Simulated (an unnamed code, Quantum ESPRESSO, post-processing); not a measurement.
# Thickness dependence of honeycomb BeS, part 3 of 8

Wanted: polarisability and band edges of honeycomb BeS, layer by layer.

Quantum ESPRESSO 7.5; plane-wave DFT, PBEsol, GBRV ultrasoft pseudopotentials; geometry by the unnamed code with PAW datasets.

So far. Step 3 (Ground state, 1 layer: no field): The run needed 10 iterations to bring the estimated error under 1e-09 Ry. Step 6 (Electrostatic potential, 1 layer): The slope in the vacuum is 0.100 eV/Å for an applied 0.10 V/Å, as it should be.

### 7. Bands along a path, 1 layer: no field

A bands run reads the converged density and follows the path given under K_POINTS.

The input, n1.f0.bands.in:

```
&control
  prefix = 'n1.f0.bands'
  outdir = './out'
  pseudo_dir = './pseudo'
  calculation = 'bands'
  tefield = .true.
  dipfield = .true.
/
&system
  ibrav = 0
  nat = 2
  ntyp = 2
  ecutwfc = 40
  ecutrho = 200
  occupations = 'smearing'
  smearing = 'fd'
  degauss = 0.004
  edir = 3
  emaxpos = 0.97
  eopreg = 0.04
  eamp = 0.0
  nbnd = 9
/
&electrons
  conv_thr = 1e-07
  mixing_beta = 0.4
  electron_maxstep = 120
  mixing_mode = 'local-TF'
/
ATOMIC_SPECIES
  S   32.0600  s_pbesol_v1.4.uspp.F.UPF
  Be  9.0122  be_pbesol_v1.4.uspp.F.UPF
CELL_PARAMETERS angstrom
  3.45435364144082 -0.00000000000000 -0.00000000000000
  -1.72717682072041 2.99155800714304 -0.00000000000000
  -0.00000000000000 -0.00000000000000 17.00000000000000
ATOMIC_POSITIONS crystal
  S   0.666666666667 0.333333333333 0.500000187071
  Be  0.333333333333 0.666666666667 0.499999812929
K_POINTS crystal_b
4
  0.0000000000 0.0000000000 0.0000000000 12
  0.5000000000 0.0000000000 0.0000000000 12
  0.3333333333 0.3333333333 0.0000000000 12
  0.0000000000 0.0000000000 0.0000000000 1
```

Started as:

```sh
$ cp -r out/n1.f0.save out/n1.f0.bands.save
$ cp out/n1.f0.xml out/n1.f0.bands.xml
$ OMP_NUM_THREADS=1 mpirun -n 2 pw.x -nk 2 -in n1.f0.bands.in > n1.f0.bands.out
```

The log of the run:

```text
[banner, memory and clock lines left out]
Program PWSCF v.7.5 starts

          URL

     Presently no symmetry can be used with electric field

     Atomic positions and unit cell read from directory:
     ./out/n1.f0.bands.save/

     G-vector sticks info

     bravais-lattice index     =            0
     lattice parameter (alat)  =       6.5278  a.u.
     unit-cell volume          =    1185.5224 (a.u.)^3
     number of atoms/cell      =            2
     number of atomic types    =            2
     number of electrons       =        10.00
     number of Kohn-Sham states=            9
     kinetic-energy cutoff     =      40.0000  Ry
     charge density cutoff     =     200.0000  Ry
     Exchange-correlation= SLA  PW   PSX  PSC
                           (   1   4  10   8   0   0   0)

     celldm(1)=   6.527782  celldm(2)=   0.000000  celldm(3)=   0.000000
     celldm(4)=   0.000000  celldm(5)=   0.000000  celldm(6)=   0.000000

     crystal axes: (cart. coord. in units of alat)
               a(1) = (   1.000000  -0.000000  -0.000000 )
               a(2) = (  -0.500000   0.866025  -0.000000 )
               a(3) = (  -0.000000  -0.000000   4.921326 )

     reciprocal axes: (cart. coord. in units 2 pi/alat)
               b(1) = (  1.000000  0.577350  0.000000 )
               b(2) = (  0.000000  1.154701  0.000000 )
               b(3) = (  0.000000  0.000000  0.203197 )

     PseudoPot. # 1 for S  read from file:
     ./pseudo/s_pbesol_v1.4.uspp.F.UPF
     Pseudo is Ultrasoft + core correction, Zval =  6.0
     Generated by new atomic code, or converted to UPF format
     Using radial grid of  907 points,  6 beta functions with:
                l(1) =   0
                l(2) =   0
                l(3) =   1
                l(4) =   1
                l(5) =   2
                l(6) =   2
     Q(r) pseudized with  8 coefficients,  rinner =    1.300   1.300   1.300
                                                       1.300   1.300

     PseudoPot. # 2 for Be read from file:
     ./pseudo/be_pbesol_v1.4.uspp.F.UPF
     Pseudo is Ultrasoft, Zval =  4.0
     Generated by new atomic code, or converted to UPF format
     Using radial grid of  769 points,  6 beta functions with:
                l(1) =   0
                l(2) =   0
                l(3) =   0
                l(4) =   1
                l(5) =   1
                l(6) =   2
     Q(r) pseudized with 10 coefficients,  rinner =    1.000   1.000   1.000
                                                       1.000   1.000

     atomic species   valence    mass     pseudopotential
     S                 6.00    32.06000     S ( 1.00)
     Be                4.00     9.01220     Be( 1.00)

     No symmetry found

   Cartesian axes

     site n.     atom                  positions (alat units)
         1        S      tau(   1) = (   0.5000000   0.2886751   2.4606639  )
         2        Be     tau(   2) = (  -0.0000000   0.5773503   2.4606620  )

     number of k points=    37  Fermi-Dirac smearing, width (Ry)=  0.0040
                       cart. coord. in units 2pi/alat
        k(    1) = (   0.0000000   0.0000000   0.0000000), wk =   0.0540541
        k(    2) = (   0.0416667   0.0240563   0.0000000), wk =   0.0540541
        k(    3) = (   0.0833333   0.0481125   0.0000000), wk =   0.0540541
        k(    4) = (   0.1250000   0.0721688   0.0000000), wk =   0.0540541
        k(    5) = (   0.1666667   0.0962250   0.0000000), wk =   0.0540541
        k(    6) = (   0.2083333   0.1202813   0.0000000), wk =   0.0540541
        k(    7) = (   0.2500000   0.1443376   0.0000000), wk =   0.0540541
        k(    8) = (   0.2916667   0.1683938   0.0000000), wk =   0.0540541
        k(    9) = (   0.3333333   0.1924501   0.0000000), wk =   0.0540541
        k(   10) = (   0.3750000   0.2165064   0.0000000), wk =   0.0540541
        k(   11) = (   0.4166667   0.2405626   0.0000000), wk =   0.0540541
        k(   12) = (   0.4583333   0.2646189   0.0000000), wk =   0.0540541
        k(   13) = (   0.5000000   0.2886751   0.0000000), wk =   0.0540541
        k(   14) = (   0.4861111   0.3127314   0.0000000), wk =   0.0540541
        k(   15) = (   0.4722222   0.3367877   0.0000000), wk =   0.0540541
        k(   16) = (   0.4583333   0.3608439   0.0000000), wk =   0.0540541
        k(   17) = (   0.4444444   0.3849002   0.0000000), wk =   0.0540541
        k(   18) = (   0.4305556   0.4089564   0.0000000), wk =   0.0540541
        k(   19) = (   0.4166667   0.4330127   0.0000000), wk =   0.0540541
        k(   20) = (   0.4027778   0.4570690   0.0000000), wk =   0.0540541
        k(   21) = (   0.3888889   0.4811252   0.0000000), wk =   0.0540541
        k(   22) = (   0.3750000   0.5051815   0.0000000), wk =   0.0540541
        k(   23) = (   0.3611111   0.5292377   0.0000000), wk =   0.0540541
        k(   24) = (   0.3472222   0.5532940   0.0000000), wk =   0.0540541
        k(   25) = (   0.3333333   0.5773503   0.0000000), wk =   0.0540541
        k(   26) = (   0.3055556   0.5292377   0.0000000), wk =   0.0540541
        k(   27) = (   0.2777778   0.4811252   0.0000000), wk =   0.0540541
        k(   28) = (   0.2500000   0.4330127   0.0000000), wk =   0.0540541
        k(   29) = (   0.2222222   0.3849002   0.0000000), wk =   0.0540541
        k(   30) = (   0.1944444   0.3367877   0.0000000), wk =   0.0540541
        k(   31) = (   0.1666667   0.2886751   0.0000000), wk =   0.0540541
        k(   32) = (   0.1388889   0.2405626   0.0000000), wk =   0.0540541
        k(   33) = (   0.1111111   0.1924501   0.0000000), wk =   0.0540541
        k(   34) = (   0.0833333   0.1443376   0.0000000), wk =   0.0540541
        k(   35) = (   0.0555556   0.0962250   0.0000000), wk =   0.0540541
        k(   36) = (   0.0277778   0.0481125   0.0000000), wk =   0.0540541
        k(   37) = (   0.0000000   0.0000000   0.0000000), wk =   0.0540541

     Dense  grid:    56635 G-vectors     FFT dimensions: (  30,  30, 150)

     Smooth grid:    40515 G-vectors     FFT dimensions: (  27,  27, 135)

     The potential is recalculated from file :
     ./out/n1.f0.bands.save/charge-density

     negative rho (up, down):  8.381E-05 0.000E+00

     Adding external electric field

     Computed dipole along edir(3) :
        Dipole               -0.0000 Ry au,         -0.0000 Debye
        Dipole field         -0.0000 Ry au,

        Potential amp.        0.0000 Ry
        Total length         30.8403 bohr

     Starting wfcs are    9 randomized atomic wfcs

     Band Structure Calculation
     Davidson diagonalization with overlap
     c_bands:  1 eigenvalues not converged

     ethr =  1.00E-09,  avg # of iterations = 66.3

     End of band structure calculation

          k = 0.0000 0.0000 0.0000 (  5117 PWs)   bands (ev):

  -102.3155 -16.7598  -6.6919  -5.1513  -5.1513   0.4084   1.6973   1.7930
     1.9095

          k = 0.0417 0.0241 0.0000 (  5121 PWs)   bands (ev):

  -102.3155 -16.7458  -6.6711  -5.2470  -5.1851   0.4537   1.7213   1.7787
     1.9316

          k = 0.0833 0.0481 0.0000 (  5103 PWs)   bands (ev):

  -102.3154 -16.7042  -6.6090  -5.5143  -5.2808   0.5739   1.7291   1.7911
     2.0245

          k = 0.1250 0.0722 0.0000 (  5099 PWs)   bands (ev):

  -102.3154 -16.6364  -6.5069  -5.9068  -5.4243   0.7336   1.6760   1.8982
     2.1852

          k = 0.1667 0.0962 0.0000 (  5091 PWs)   bands (ev):

  -102.3154 -16.5448  -6.3743  -6.3668  -5.5974   0.8870   1.6663   2.0140
     2.4031

          k = 0.2083 0.1203 0.0000 (  5095 PWs)   bands (ev):

  -102.3154 -16.4328  -6.8744  -6.1922  -5.7828   0.9762   1.7609   2.0412
     2.6752

          k = 0.2500 0.1443 0.0000 (  5069 PWs)   bands (ev):

  -102.3153 -16.3057  -7.3741  -5.9882  -5.9660   0.9803   1.8123   1.9876
     3.0012

          k = 0.2917 0.1684 0.0000 (  5057 PWs)   bands (ev):

  -102.3153 -16.1701  -7.8474  -6.1356  -5.7626   0.9369   1.3861   2.3158
     3.3497

          k = 0.3333 0.1925 0.0000 (  5042 PWs)   bands (ev):

  -102.3153 -16.0348  -8.2724  -6.2835  -5.5271   0.8803   0.9148   2.7161
     3.7197

          k = 0.3750 0.2165 0.0000 (  5048 PWs)   bands (ev):

  -102.3153 -15.9105  -8.6297  -6.4037  -5.2986   0.4758   0.8273   3.1743
     4.1636

          k = 0.4167 0.2406 0.0000 (  5034 PWs)   bands (ev):

  -102.3152 -15.8092  -8.9011  -6.4921  -5.1011   0.1172   0.7857   3.6811
     4.6611

          k = 0.4583 0.2646 0.0000 (  5032 PWs)   bands (ev):

  -102.3152 -15.7426  -9.0713  -6.5462  -4.9639  -0.1202   0.7595   4.2209
     5.1844

          k = 0.5000 0.2887 0.0000 (  5058 PWs)   bands (ev):

  -102.3153 -15.7192  -9.1293  -6.5643  -4.9142  -0.2038   0.7505   4.6385
     5.0436

          k = 0.4861 0.3127 0.0000 (  5050 PWs)   bands (ev):

  -102.3153 -15.7169  -9.1241  -6.5908  -4.9102  -0.2005   0.7964   4.6458
     5.0494

          k = 0.4722 0.3368 0.0000 (  5036 PWs)   bands (ev):

  -102.3152 -15.7101  -9.1085  -6.6679  -4.8983  -0.1908   0.9318   4.6675
     5.0665

          k = 0.4583 0.3608 0.0000 (  5024 PWs)   bands (ev):

  -102.3152 -15.6991  -9.0824  -6.7891  -4.8788  -0.1755   1.1500   4.7032
     5.0940

          k = 0.4444 0.3849 0.0000 (  5040 PWs)   bands (ev):

  -102.3152 -15.6844  -9.0461  -6.9451  -4.8527  -0.1559   1.4418   4.7517
     4.9828

          k = 0.4306 0.4090 0.0000 (  5042 PWs)   bands (ev):

  -102.3152 -15.6667  -8.9995  -7.1258  -4.8208  -0.1337   1.7967   4.6802
     4.8114

          k = 0.4167 0.4330 0.0000 (  5040 PWs)   bands (ev):

  -102.3152 -15.6469  -8.9429  -7.3211  -4.7846  -0.1112   2.2042   4.3768
     4.8791

          k = 0.4028 0.4571 0.0000 (  5038 PWs)   bands (ev):

  -102.3152 -15.6262  -8.8764  -7.5219  -4.7460  -0.0909   2.6539   4.0962
     4.9499

          k = 0.3889 0.4811 0.0000 (  5050 PWs)   bands (ev):

  -102.3153 -15.6058  -8.8005  -7.7201  -4.7073  -0.0754   3.1352   3.8531
     5.0147

          k = 0.3750 0.5052 0.0000 (  5058 PWs)   bands (ev):

  -102.3153 -15.5872  -8.7158  -7.9084  -4.6713  -0.0664   3.6353   3.6574
     5.0581

          k = 0.3611 0.5292 0.0000 (  5066 PWs)   bands (ev):

  -102.3153 -15.5720  -8.6241  -8.0794  -4.6411  -0.0641   3.5158   4.1335
     5.0615

          k = 0.3472 0.5533 0.0000 (  5052 PWs)   bands (ev):

  -102.3153 -15.5617  -8.5319  -8.2219  -4.6203  -0.0664   3.4313   4.5799
     5.0236

          k = 0.3333 0.5774 0.0000 (  5082 PWs)   bands (ev):

  -102.3153 -15.5580  -8.4780  -8.2934  -4.6126  -0.0686   3.4037   4.7882
     5.0098

          k = 0.3056 0.5292 0.0000 (  5058 PWs)   bands (ev):

  -102.3153 -15.5755  -8.5869  -8.1095  -4.6494  -0.0448   3.5039   4.5101
     4.6755

          k = 0.2778 0.4811 0.0000 (  5083 PWs)   bands (ev):

  -102.3153 -15.6323  -8.6356  -7.8277  -4.7682   0.0629   3.7661   4.0219
     4.1352

          k = 0.2500 0.4330 0.0000 (  5057 PWs)   bands (ev):

  -102.3153 -15.7294  -8.5573  -7.5132  -4.9650   0.2869   3.4411   3.6161
     4.0942

          k = 0.2222 0.3849 0.0000 (  5067 PWs)   bands (ev):

  -102.3153 -15.8604  -8.3529  -7.1758  -5.2173   0.6265   2.8742   3.1269
     4.0206

          k = 0.1944 0.3368 0.0000 (  5067 PWs)   bands (ev):

  -102.3153 -16.0139  -8.0349  -6.8247  -5.4962   1.0565   2.3527   2.6927
     3.6164

          k = 0.1667 0.2887 0.0000 (  5079 PWs)   bands (ev):

  -102.3154 -16.1762  -7.6224  -6.4708  -5.7755   1.5282   1.8870   2.3315
     3.2011

          k = 0.1389 0.2406 0.0000 (  5087 PWs)   bands (ev):

  -102.3154 -16.3343  -7.1393  -6.1276  -6.0355   1.4815   1.9323   2.0537
     2.8154

          k = 0.1111 0.1925 0.0000 (  5081 PWs)   bands (ev):

  -102.3154 -16.4773  -6.6150  -6.2623  -5.8111   1.1371   1.8647   2.0600
     2.4875

          k = 0.0833 0.1443 0.0000 (  5097 PWs)   bands (ev):

  -102.3154 -16.5966  -6.4464  -6.0891  -5.5391   0.8523   1.7650   1.9547
     2.2284

          k = 0.0556 0.0962 0.0000 (  5117 PWs)   bands (ev):

  -102.3155 -16.6859  -6.5816  -5.6176  -5.3293   0.6262   1.7456   1.8210
     2.0432

          k = 0.0278 0.0481 0.0000 (  5107 PWs)   bands (ev):

  -102.3154 -16.7411  -6.6642  -5.2776  -5.1967   0.4682   1.7292   1.7757
     1.9371

          k = 0.0000 0.0000 0.0000 (  5117 PWs)   bands (ev):

  -102.3155 -16.7598  -6.6919  -5.1513  -5.1513   0.4084   1.6973   1.7930
     1.9095

     XML data file, pseudopotentials, collected wavefunctions

```

This step gave:

- dipole along the normal: 0 e·Å
- valence top, on the run's zero: -4.613 eV
- conduction bottom, on the run's zero: -0.2038 eV

Band numbers count within the set of bands kept for display. Electronic bands along the path, in eV, zero at the highest filled level of the SCF mesh; v1 is the highest filled band, c1 the lowest empty one:

```
  point     v3     v2     v1    c1    c2    c3    c4
      Γ  -2.08  -0.54  -0.54  5.02  6.31  6.41  6.52
halfway  -2.76  -1.38  -1.35  5.59  6.42  6.60  7.61
      M  -4.52  -1.95  -0.30  4.41  5.36  9.25  9.66
halfway  -4.33  -2.71  -0.17  4.50  6.82  8.99  9.49
      K  -3.87  -3.68   0.00  4.54  8.02  9.40  9.62
halfway  -3.01  -1.86  -1.16  6.14  6.50  6.94  7.81
      Γ  -2.08  -0.54  -0.54  5.02  6.31  6.41  6.52
```

The electronic bands as a text plot (rows in eV, shown from -4.5 to 6.5 only):

```
    6.3 |+++++++++++              +                 +++++++++++++
    5.8 |           ++          ++                ++    ++
    5.4 |   ++++++++++++++++++++                ++        ++++
    4.9 |+++            +++                   ++              +++
    4.5 |                  +++++++++++++++++++
    4.0 |
    3.5 |
    3.1 |
    2.6 |
    2.2 |
    1.7 |
    1.2 |
    0.8 |
    0.3 |
   -0.1 |                  *********************
   -0.6 |******         ***                     **          *****
   -1.1 |   ******  ****                          ****  ******
   -1.5 |      *********                              ******
   -2.0 |********       *********                 ****  *********
   -2.4 |        *               **             **    **
   -2.9 |         **               ***        **    **
   -3.4 |           **                **  ****    **
   -3.8 |             ***              ***********
   -4.3 |                **************
         Γ                   M           K                      Γ
```

Along this path the valence top lies at K and the conduction bottom at M.

### 8. Polarisability from the dipole between 0 and 0.1 V/A, 1 layer

This step gave:

- change of slope in the vacuum: 0.10000 eV/Å
- polarisability a cell: 2.066 Å³
- sheet polarisability 4πα/A: 2.512 Å

Table of change of the potential energy, second field less first by z:

```
z (Å)  change of the potential energy, second field less first (eV)
    0                                                        -0.362
    1                                                        -0.624
    2                                                        -0.524
    3                                                        -0.424
    4                                                        -0.324
    5                                                        -0.224
    6                                                        -0.126
    7                                                       -0.0402
    8                                                      -0.00383
    9                                                       0.00383
   10                                                        0.0407
   11                                                         0.127
   12                                                         0.225
   13                                                         0.325
   14                                                         0.425
   15                                                         0.525
   16                                                         0.625
```

(Part 3 of 8 ends here.)

[Logs are printed without paths, hosts, clocks, repeated set-up lines and the standing remarks that a program may print on its own settings, such as how far it seeks lower states.]

[Hosts, paths, dates, database ids (printed as entryN), source tags and the programs' standing remarks are cut or masked in the printed files.]

[Maps of the electrostatic potential energy from the unnamed code leave out the sawtooth potential of an applied field or a dipole correction, so their vacuum need not be flat; planar profiles and work functions include it.]
